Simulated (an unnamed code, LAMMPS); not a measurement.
# An extra electron or hole in a frame of aqueous K+ and HCO3-, 4.8 mol of salt per kg of water from 300 K (204 atoms), part 3 of 4

Does an extra electron or hole in a frame of aqueous K+ and HCO3-, 4.8 mol of salt per kg of water from 300 K (204 atoms) stay spread out, or do the atoms trap it?

unnamed code; Kohn-Sham DFT, LDA, PAW (set soft_2), plane waves.

The cell: 73 O, 5 C, 121 H and 5 K. The network of contacts between molecules at the start is that of the classical potential that made the cell. Only the Γ point is sampled, in a cell whose shortest periodic width is 13 Å. The liquid is relaxed first.

So far. Step 2 (Single point at the start): The r.m.s. force at the start is 0.59 eV/Å. Step 3 (Relaxation): The relaxation converged after 74 steps, 16.8 eV below its start, with a largest force component of 0.032 eV/Å.

## 5. An extra electron, atoms held

The electron count changes by one with the atoms held: a vertical process, on a uniform background, with spin and a narrow Fermi–Dirac smearing. Its energy against the neutral cell hangs on the program's zero of potential.

input.yaml reads:

```yaml
crystal:
  lattice:
    - [12.62925, 0.0, 0.0]
    - [0.0, 12.62925, 0.0]
    - [0.0, 0.0, 12.62925]
  atoms:
    [... the 204 atom lines of step 4 ...]
total_charge: -1
kpoints:
  mp_grid: { grid: [1, 1, 1] }
hamiltonian:
  xc: lda
scf:
  occupations: { method: fermi_dirac, width: 0.01 }
  lower_state_search: "off"
output:
  forces: true
  stress: true
  populations: intrinsic
  dos:
    method: { smearing: { sigma: 0.08 } }
    de: 0.1
    projected: { site_lists: { C: [C], H: [H], K: [K], O: [O] } }
  eigenvalues: true
  write_density: true
  write_potential: true
  volumetric_format: npy
magnetization:
  spin_polarized: true
  initial_magnetization: 1
```

Started as:

```sh
dft run input.yaml --threads 4 --pin off --max-ram 8192MiB --backend cpu --events-out ev --progress --plain --runs-dir out
```

Numbers of over 12 decimals in the logs are rounded to 6 here.

What it wrote:

```text
[...]
Crystal: 204 atoms, lattice volume = 2014.340 Å³
Basis set: ecut = 420 eV, 39223 PW (Γ)
Bands: 517, of which v1, the nominal top of the filled ones, is band 313 counted from 1 (312 counted from 0)
Symmetry: 1 space group operations
[...]
k-points: 1
[... 12 lines on functional and potentials left out ...]
Starting moments: Σ|m| = 1 μB on 204 of 204 sites
[...]
SCF iter   1: F=—  HF=-51231.753853 eV  |F-HF|=—  |Δ(HF+E_count)|=         —  Δρ=4.81e-2 (↑4.80e-2 ↓4.81e-2)  dr2=1.96e2  dr2_m=4.25e-2  M=1.000 μB ∫|m|=1.021 μB  β_m=1.00  ethr=3.10e-3  ⟨swp⟩=8.0  Hψ=4696  notcnv=0  defer=318
[...]
spin=Collinear: Resta preconditioning applied to the charge; magnetization (m = ρ↑ − ρ↓) channel mixes plain (no charge-response kernel on spin).
SCF iter   2: F=—  HF=-51182.418089 eV  |F-HF|=—  |Δ(HF+E_count)|=         —  Δρ=2.45e-2 (↑2.44e-2 ↓2.45e-2)  dr2=5.86e1  dr2_m=3.77e-3  M=1.000 μB ∫|m|=1.016 μB  β_m=0.30  ethr=3.10e-3  ⟨swp⟩=3.0  Hψ=1831  notcnv=0  defer=400
[...]
SCF iter   7: F=—  HF=-51159.651781 eV  |F-HF|=—  |Δ(HF+E_count)|=   3.40e-3  Δρ=5.00e-4 (↑5.00e-4 ↓4.96e-4)  dr2=1.27e-2  dr2_m=1.31e-3  M=0.625 μB ∫|m|=0.643 μB  β_m=0.30  ethr=1.60e-5  ⟨swp⟩=4.5  Hψ=1305  notcnv=0  defer=393
[...]
spin-set hold released at iteration 7 (site moments contracting): the magnetisation degrees of freedom join the quasi-Newton model from the next iteration; the mixer history was flushed
SCF iter   8: F=—  HF=-51159.655626 eV  |F-HF|=—  |Δ(HF+E_count)|=   3.84e-3  Δρ=3.49e-4 (↑3.45e-4 ↓3.49e-4)  dr2=6.57e-3  dr2_m=6.56e-4  M=0.632 μB ∫|m|=0.647 μB  β_m=0.62  ethr=2.03e-6  ⟨swp⟩=2.0  Hψ=1099  notcnv=0  defer=393
SCF iter   9: F=—  HF=-51159.662159 eV  |F-HF|=—  |Δ(HF+E_count)|=   6.53e-3  Δρ=1.10e-4 (↑1.10e-4 ↓1.07e-4)  dr2=1.13e-3  dr2_m=9.78e-6  M=0.655 μB ∫|m|=0.668 μB  β_m=0.61  ethr=1.05e-6  ⟨swp⟩=3.5  Hψ=1289  notcnv=0  defer=393
[...]
SCF iter  17: F=-51159.663274 eV  HF=-51159.663274 eV  |F-HF|=1.47e-8  |Δ(HF+E_count)|=   8.20e-8  Δρ=4.07e-7 (↑4.07e-7 ↓3.87e-7)  dr2=2.79e-9  dr2_m=2.23e-9  M=0.704 μB ∫|m|=0.718 μB  β_m=0.85  ethr=3.30e-12  ⟨swp⟩=6.0  Hψ=4796  notcnv=0
SCF iter  18: F=-51159.663274 eV  HF=-51159.663274 eV  |F-HF|=3.16e-9  |Δ(HF+E_count)|=   3.31e-8  Δρ=2.34e-7 (↑2.34e-7 ↓2.34e-7)  dr2=1.82e-9  dr2_m=5.82e-10  M=0.704 μB ∫|m|=0.719 μB  ethr=1.00e-12  ⟨swp⟩=6.0  Hψ=4545  notcnv=0
SCF 1 converged in 18 iterations: F = -51159.663274 eV  dr2 = 1.82e-9
[...]
SCF converged after 18 iterations
Magnetization: 0.7045 μB (312.8522 up, 312.1478 down)
Absolute magnetization: 0.7202 μB (∫|ρ↑−ρ↓|, with the PAW one-centre terms)
[...]
Per-site moments (μB) at R_I (Å): [(0.000533731, 0.522625), (0.000155986, 0.522625), (0.000903313, 0.533509), (0.00107869, 0.535423), (5.1280812295888434e-5, 0.446977), [...]
Free energy (F): -51159.663274 eV
[...]
Internal energy: -51159.654897 eV  (E = F + TS)
E sigma→0 (E₀):  -51159.659086 eV
Entropy (-TS):   -0.008376 eV (-0.041 meV/atom)
Fermi energy:    3.015511 eV
[...]
Σ components = -51159.663274   (vs F -51159.663274, Δ=0.00e0)
--- Forces (eV/Å), atoms counted from 1 ---
  atom   1  O     -0.00673445     0.04853629     0.00595210
  atom   2  C      0.05825232    -0.05248944    -0.01374688
  atom   3  O     -0.03203141     0.01937382     0.01378026
  atom   4  O     -0.03096253     0.05371492     0.02079810
[...]
atom 204  K      0.01115075     0.00308136     0.00188716
  max |Σ_I F_I| component: 1.35e-4 eV/Å
--- Stress (GPa, compression-positive) ---
       -1.103863       0.122533       0.213109
        0.122533      -1.052070      -0.295750
        0.213109      -0.295750      -1.443862
  P = ⅓ Tr σ = -1.1999 GPa (-11.999 kbar)
--- Band table (eV) ---
[...]
--- intrinsic populations: 204 sites ---
  site symbol       q [e]    m [muB]
     0      O      6.5628     0.0015
     1      C      3.3462     0.0009
     2      O      6.5785     0.0018
[...]
203      K      8.2809     0.0816
  spilling = 0.000000 (of n_electrons = 625.000000)
```

Run time: 98 s. Hardware: 4 threads of Intel Xeon Platinum 8259CL at 2.50GHz (Skylake/Cascade Lake), shared host; peak memory 5 GiB.

An extra electron, atoms held: the energy stands 3.03 eV above that of the reference, with a moment of 0.70 μB.

The levels nearest the highest filled one (over half full), pooled over k-points and spins:

```csv
level less the highest filled one (eV),occupation
-4.45,1
-4.35,1
-4.35,1
0,0.852
0.035,0.148
0.937,0
0.955,0
1.01,0
```

## 6. An extra electron, atoms relaxed

The atoms now respond to the charge; the energy gained comes from screening by the atoms, from trapping if the charge localises, and from any strain left in the reference.

input.yaml, the sections that differ from step 5:

```yaml
output:
  forces: true
relax:
  f_tol: 0.05
  max_steps: 90
# crystal, total_charge, kpoints, hamiltonian, scf, magnetization: as in step 5
```

What it wrote:

```text
[...]
Crystal: 204 atoms, lattice volume = 2014.340 Å³
Basis set: ecut = 420 eV, 39223 PW (Γ)
Bands: 517, of which v1, the nominal top of the filled ones, is band 313 counted from 1 (312 counted from 0)
Symmetry: 1 space group operations
[...]
k-points: 1
[... 12 lines on functional and potentials left out ...]
Starting moments: Σ|m| = 1 μB on 204 of 204 sites
[...]
SCF iter   1: F=—  HF=-51231.753850 eV  |F-HF|=—  |Δ(HF+E_count)|=         —  Δρ=4.81e-2 (↑4.80e-2 ↓4.81e-2)  dr2=1.96e2  dr2_m=4.25e-2  M=1.000 μB ∫|m|=1.021 μB  β_m=1.00  ethr=3.10e-3  ⟨swp⟩=8.0  Hψ=4696  notcnv=0  defer=318
[...]
SCF iter  13: F=-51159.663272 eV  HF=-51159.663271 eV  |F-HF|=1.23e-6  |Δ(HF+E_count)|=   7.62e-6  Δρ=4.15e-6 (↑3.61e-6 ↓4.15e-6)  dr2=9.27e-7  dr2_m=1.02e-7  M=0.692 μB ∫|m|=0.706 μB  ethr=7.21e-10  ⟨swp⟩=1.0  Hψ=2314  notcnv=0
SCF 1 converged in 13 iterations: F = -51159.663272 eV  dr2 = 9.27e-7
[...]
relax step   1: F+E_penalty+E_count = -51159.66327226 eV  Δ(F+E_penalty+E_count) = +0.000e0 eV  max|allowed force component| = 6.788e-2 eV/Å  Δτ_max = 0.0000 Å  (13 SCF iters, dr2 threshold 6.25e-5 eV, accepted)
[...]
relax step   2: F+E_penalty+E_count = -51159.66814174 eV  Δ(F+E_penalty+E_count) = -4.869e-3 eV  max|allowed force component| = 5.675e-2 eV/Å  Δτ_max = 0.0276 Å  (11 SCF iters, accepted)
[...]
relax step   3: F+E_penalty+E_count = -51159.66986644 eV  Δ(F+E_penalty+E_count) = -1.725e-3 eV  max|allowed force component| = 6.473e-2 eV/Å  Δτ_max = 0.0151 Å  (8 SCF iters, accepted)
[...]
relax step   4: F+E_penalty+E_count = -51159.65326930 eV  Δ(F+E_penalty+E_count) = +1.660e-2 eV  max|allowed force component| = 1.093e-1 eV/Å  Δτ_max = 0.0611 Å  (7 SCF iters, dr2 threshold 2.93e-6 eV, rejected (line search))
[...]
relax step   5: F+E_penalty+E_count = -51159.67128741 eV  Δ(F+E_penalty+E_count) = -1.421e-3 eV  max|allowed force component| = 2.536e-2 eV/Å  Δτ_max = 0.0197 Å  (9 SCF iters, accepted)
SCF converged after 9 iterations
Magnetization: 0.7171 μB (312.8586 up, 312.1414 down)
Absolute magnetization: 0.7336 μB (∫|ρ↑−ρ↓|, with the PAW one-centre terms)
[...]
Per-site moments (μB) at R_I (Å): [(0.000533923, 0.522808), (0.000159347, 0.522808), (0.000889665, 0.533941), (0.00113436, 0.534904), (5.194302120522122e-5, 0.446994), [...]
Free energy (F): -51159.671287 eV
[...]
Internal energy: -51159.663137 eV  (E = F + TS)
E sigma→0 (E₀):  -51159.667212 eV
Entropy (-TS):   -0.008151 eV (-0.040 meV/atom)
Fermi energy:    3.001475 eV
[...]
--- Forces (eV/Å), atoms counted from 1 ---
  atom   1  O      0.00180618     0.00127206    -0.00626987
  atom   2  C      0.00705158    -0.02061925     0.01140780
  atom   3  O     -0.00690201     0.00365218    -0.00317562
  atom   4  O     -0.00016932     0.00635616    -0.00564568
  atom   5  H     -0.00191657    -0.00064480    -0.00108795
  atom   6  O      0.00438694     0.00363975    -0.00051680
  atom   7  C     -0.00157472    -0.01280978     0.00127950
  atom   8  O     -0.00309200    -0.00074514     0.00084663
  atom   9  O     -0.00222254     0.00365798    -0.00248320
  atom  10  H      0.00071817     0.00364631    -0.00090354
  atom  11  O      0.00354402    -0.00322170     0.00044171
  atom  12  C     -0.00189127     0.00853405    -0.00292819
  atom  13  O      0.00222576    -0.00196833    -0.00134458
  atom  14  O      0.00216072    -0.00110144     0.00239744
[...]
atom 203  K     -0.00121470    -0.00381815    -0.00235415
  atom 204  K      0.00058132    -0.00240151     0.00151509
  max |Σ_I F_I| component: 1.37e-4 eV/Å
--- Relaxed structure (5 steps of the walk, 4 accepted, 0 SCFs on fresh bases) ---
  F+E_penalty+E_count = -51159.67128741 eV   max|allowed force component| = 2.536e-2 eV/Å
  atoms:
    - { symbol: O, position: [0.707680, 0.126811, 0.742333] }
    - { symbol: C, position: [0.651753, 0.044712, 0.756583] }
    - { symbol: O, position: [0.550821, 0.051803, 0.772931] }
    - { symbol: O, position: [0.695087, 0.951659, 0.754112] }
[...]
- { symbol: K, position: [0.466196, 0.723888, 0.642414] }
```

The job ended after 2.8 min (4 threads; peak memory 4.8 GiB).

The relaxation converged after 5 steps, 0.00801 eV below its start, with a largest force component of 0.025 eV/Å.

An extra electron, atoms relaxed: the energy stands 3.02 eV above that of the reference, with a moment of 0.72 μB.

## 7. An extra electron, levels at the relaxed geometry

A single point at the new geometry gives levels and spin density.

input.yaml reads:

```yaml
crystal:
  lattice:
    - [12.62925, 0.0, 0.0]
    - [0.0, 12.62925, 0.0]
    - [0.0, 0.0, 12.62925]
  atoms:
    - { symbol: O, position: [0.70768, 0.12681, 0.74233] }
    - { symbol: C, position: [0.65175, 0.04471, 0.75658] }
    - { symbol: O, position: [0.55082, 0.0518, 0.77293] }
    - { symbol: O, position: [0.69509, 0.95166, 0.75411] }
    - { symbol: H, position: [0.66357, 0.22543, 0.77154] }
    - { symbol: O, position: [0.1644, 0.1181, 0.69978] }
    [... 192 atom lines left out ...]
    - { symbol: H, position: [0.77154, 0.74143, 0.62182] }
    - { symbol: K, position: [0.96945, 0.18507, 0.06592] }
    - { symbol: K, position: [0.65521, 0.35691, 0.01486] }
    - { symbol: K, position: [0.05855, 0.43644, 0.30023] }
    - { symbol: K, position: [0.89838, 0.16087, 0.61886] }
    - { symbol: K, position: [0.4662, 0.72389, 0.64241] }
total_charge: -1
kpoints:
  mp_grid: { grid: [1, 1, 1] }
hamiltonian:
  xc: lda
scf:
  occupations: { method: fermi_dirac, width: 0.01 }
  lower_state_search: "off"
output:
  forces: true
  stress: true
  populations: intrinsic
  dos:
    method: { smearing: { sigma: 0.08 } }
    de: 0.1
    projected: { site_lists: { C: [C], H: [H], K: [K], O: [O] } }
  eigenvalues: true
  write_density: true
  write_potential: true
  volumetric_format: npy
magnetization:
  spin_polarized: true
  initial_magnetization: 1
```

What it wrote:

```text
[...]
Crystal: 204 atoms, lattice volume = 2014.340 Å³
Basis set: ecut = 420 eV, 39223 PW (Γ)
Bands: 517, of which v1, the nominal top of the filled ones, is band 313 counted from 1 (312 counted from 0)
Symmetry: 1 space group operations
[...]
k-points: 1
[... 12 lines on functional and potentials left out ...]
Starting moments: Σ|m| = 1 μB on 204 of 204 sites
[...]
SCF iter   1: F=—  HF=-51231.759809 eV  |F-HF|=—  |Δ(HF+E_count)|=         —  Δρ=4.81e-2 (↑4.80e-2 ↓4.81e-2)  dr2=1.96e2  dr2_m=4.28e-2  M=1.000 μB ∫|m|=1.021 μB  β_m=1.00  ethr=3.10e-3  ⟨swp⟩=8.0  Hψ=4696  notcnv=0  defer=320
[...]
SCF iter   2: F=—  HF=-51182.430488 eV  |F-HF|=—  |Δ(HF+E_count)|=         —  Δρ=2.45e-2 (↑2.44e-2 ↓2.45e-2)  dr2=5.87e1  dr2_m=3.81e-3  M=1.000 μB ∫|m|=1.015 μB  β_m=0.30  ethr=3.10e-3  ⟨swp⟩=3.0  Hψ=1831  notcnv=0  defer=400
[...]
SCF iter   7: F=—  HF=-51159.659508 eV  |F-HF|=—  |Δ(HF+E_count)|=   3.72e-3  Δρ=5.09e-4 (↑5.09e-4 ↓5.07e-4)  dr2=1.25e-2  dr2_m=1.31e-3  M=0.619 μB ∫|m|=0.637 μB  β_m=0.30  ethr=1.58e-5  ⟨swp⟩=4.0  Hψ=1318  notcnv=0  defer=388
[...]
SCF iter   9: F=—  HF=-51159.670232 eV  |F-HF|=—  |Δ(HF+E_count)|=   6.72e-3  Δρ=1.15e-4 (↑1.15e-4 ↓1.11e-4)  dr2=1.15e-3  dr2_m=8.92e-6  M=0.658 μB ∫|m|=0.671 μB  β_m=0.61  ethr=1.06e-6  ⟨swp⟩=3.0  Hψ=1295  notcnv=0  defer=388
[...]
SCF iter  17: F=-51159.671282 eV  HF=-51159.671282 eV  |F-HF|=1.24e-8  |Δ(HF+E_count)|=   9.28e-8  Δρ=4.35e-7 (↑4.35e-7 ↓4.02e-7)  dr2=4.46e-9  dr2_m=2.09e-9  M=0.715 μB ∫|m|=0.730 μB  β_m=0.82  ethr=2.96e-12  ⟨swp⟩=5.0  Hψ=4832  notcnv=0
SCF iter  18: F=-51159.671282 eV  HF=-51159.671282 eV  |F-HF|=3.17e-9  |Δ(HF+E_count)|=   2.98e-8  Δρ=2.11e-7 (↑2.09e-7 ↓2.11e-7)  dr2=1.39e-9  dr2_m=5.18e-10  M=0.715 μB ∫|m|=0.731 μB  ethr=1.00e-12  ⟨swp⟩=5.5  Hψ=4621  notcnv=0
SCF 1 converged in 18 iterations: F = -51159.671282 eV  dr2 = 1.39e-9
[...]
SCF converged after 18 iterations
Magnetization: 0.7155 μB (312.8577 up, 312.1423 down)
Absolute magnetization: 0.7319 μB (∫|ρ↑−ρ↓|, with the PAW one-centre terms)
[...]
Per-site moments (μB) at R_I (Å): [(0.000533197, 0.522819), (0.000158899, 0.522819), (0.000888245, 0.533935), (0.00113207, 0.534907), (5.179806280297638e-5, 0.446949), [...]
Free energy (F): -51159.671282 eV
[...]
Internal energy: -51159.663101 eV  (E = F + TS)
E sigma→0 (E₀):  -51159.667192 eV
Entropy (-TS):   -0.008181 eV (-0.040 meV/atom)
Fermi energy:    3.001475 eV
[...]
Σ components = -51159.671282   (vs F -51159.671282, Δ=0.00e0)
--- Forces (eV/Å), atoms counted from 1 ---
  atom   1  O      0.00032060     0.00037184    -0.00612637
  atom   2  C      0.00987208    -0.01987871     0.01147883
  atom   3  O     -0.00731739     0.00348519    -0.00328046
  atom   4  O     -0.00114350     0.00615887    -0.00548807
[...]
atom 204  K      0.00046650    -0.00244004     0.00169454
  max |Σ_I F_I| component: 9.30e-5 eV/Å
--- Stress (GPa, compression-positive) ---
       -1.220006       0.125962       0.208347
        0.125962      -1.145127      -0.298088
        0.208347      -0.298088      -1.549472
  P = ⅓ Tr σ = -1.3049 GPa (-13.049 kbar)
--- Band table (eV) ---
[...]
--- intrinsic populations: 204 sites ---
  site symbol       q [e]    m [muB]
     0      O      6.5629     0.0015
     1      C      3.3463     0.0009
     2      O      6.5790     0.0017
[...]
203      K      8.2819     0.0837
  spilling = 0.000000 (of n_electrons = 625.000000)
```

Run time: 98 s. Hardware: 4 threads; peak memory 5 GiB; 6.4 min of CPU time.

An extra electron, levels at the relaxed geometry: the energy stands 3.02 eV above that of the reference, with a moment of 0.72 μB.

The levels nearest the highest filled one (over half full), pooled over k-points and spins:

```csv
level less the highest filled one (eV),occupation
-4.41,1
-4.33,1
-4.32,1
0,0.858
0.0359,0.142
0.927,0
0.946,0
1.01,0
```

## 8. Neutral at the geometry of the electron

The neutral cell at the new geometry gives the energy of that geometry without the charge.

input.yaml reads:

```yaml
crystal:
  lattice:
    - [12.62925, 0.0, 0.0]
    - [0.0, 12.62925, 0.0]
    - [0.0, 0.0, 12.62925]
  atoms:
    [... the 204 atom lines of step 7 ...]
kpoints:
  mp_grid: { grid: [1, 1, 1] }
hamiltonian:
  xc: lda
scf:
  occupations: { method: fixed }
output:
  forces: true
  stress: true
  populations: intrinsic
  dos:
    method: { smearing: { sigma: 0.08 } }
    de: 0.1
    projected: { site_lists: { C: [C], H: [H], K: [K], O: [O] } }
  eigenvalues: true
```

What it wrote:

```text
[...]
Crystal: 204 atoms, lattice volume = 2014.340 Å³
Basis set: ecut = 420 eV, 39223 PW (Γ)
Bands: 516, of which v1, the nominal top of the filled ones, is band 312 counted from 1 (311 counted from 0)
Symmetry: 1 space group operations
[...]
k-points: 1
[...]
SCF iter   1: F=—  HF=-51163.119098 eV  |F-HF|=—  |Δ(HF+E_count)|=         —  Δρ=8.41e-3  dr2=1.26e0  ethr=1.77e-3  ⟨swp⟩=5.0  Hψ=1839  notcnv=0  defer=202
[...]
SCF iter  11: F=-51162.681666 eV  HF=-51162.681666 eV  |F-HF|=2.80e-8  |Δ(HF+E_count)|=   9.13e-8  Δρ=6.18e-7  dr2=1.05e-8  ethr=1.60e-11  ⟨swp⟩=17.0  Hψ=3930  notcnv=0
SCF 1 converged in 11 iterations: F = -51162.681666 eV  dr2 = 1.05e-8
[...]
SCF converged after 11 iterations
Free energy (F): -51162.681666 eV
[...]
Internal energy: -51162.681666 eV  (E = F + TS)
E sigma→0 (E₀):  -51162.681666 eV
Fermi energy:    -1.320558 eV
[...]
--- Forces (eV/Å), atoms counted from 1 ---
  atom   1  O     -0.00642394    -0.04384529    -0.00774663
  atom   2  C     -0.03492865     0.05198870     0.01414976
  atom   3  O      0.02879203    -0.02694736    -0.01552120
  atom   4  O      0.02297670    -0.05666779    -0.02041034
  atom   5  H     -0.00760466     0.01955573     0.00870783
  atom   6  O      0.00404968    -0.01572436     0.01023892
  atom   7  C      0.00293834     0.00888600    -0.00563565
  atom   8  O      0.00849825    -0.01455370     0.01193887
  atom   9  O     -0.01106578    -0.01194604     0.00664737
  atom  10  H     -0.00055688     0.03175310    -0.00440524
  atom  11  O     -0.00785542     0.02198951    -0.01676323
  atom  12  C     -0.03076749    -0.04746454    -0.02081971
  atom  13  O     -0.00730798     0.04637064     0.03178660
  atom  14  O      0.00372084     0.02766117    -0.01835034
[...]
atom 203  K      0.01325463     0.00320165     0.00062470
  atom 204  K     -0.01603957    -0.01091653    -0.00097024
  max |Σ_I F_I| component: 1.89e-4 eV/Å
--- Stress (GPa, compression-positive) ---
       -1.310537       0.131787       0.213336
        0.131787      -1.242973      -0.314515
        0.213336      -0.314515      -1.658222
  P = ⅓ Tr σ = -1.4039 GPa (-14.039 kbar)
--- Band table (eV) ---
[...]
--- intrinsic populations: 204 sites ---
  site symbol       q [e]
     0      O      6.5600
     1      C      3.3450
     2      O      6.5761
[...]
203      K      8.1654
  spilling = 0.000000 (of n_electrons = 624.000000)
```

It took 31 s on 4 threads; peak memory 2.9 GiB; 2 min of CPU time.

Neutral at the geometry of the electron: the energy stands 0.00794 eV above that of the reference.

(Continued in part 4 of 4.)

[Logs are printed without paths, hosts, clocks, repeated set-up lines and the standing remarks that a program may print on its own settings, such as how far it seeks lower states.]

[Hosts, paths, dates, database ids (printed as entryN), source tags and the programs' standing remarks are cut or masked in the printed files.]
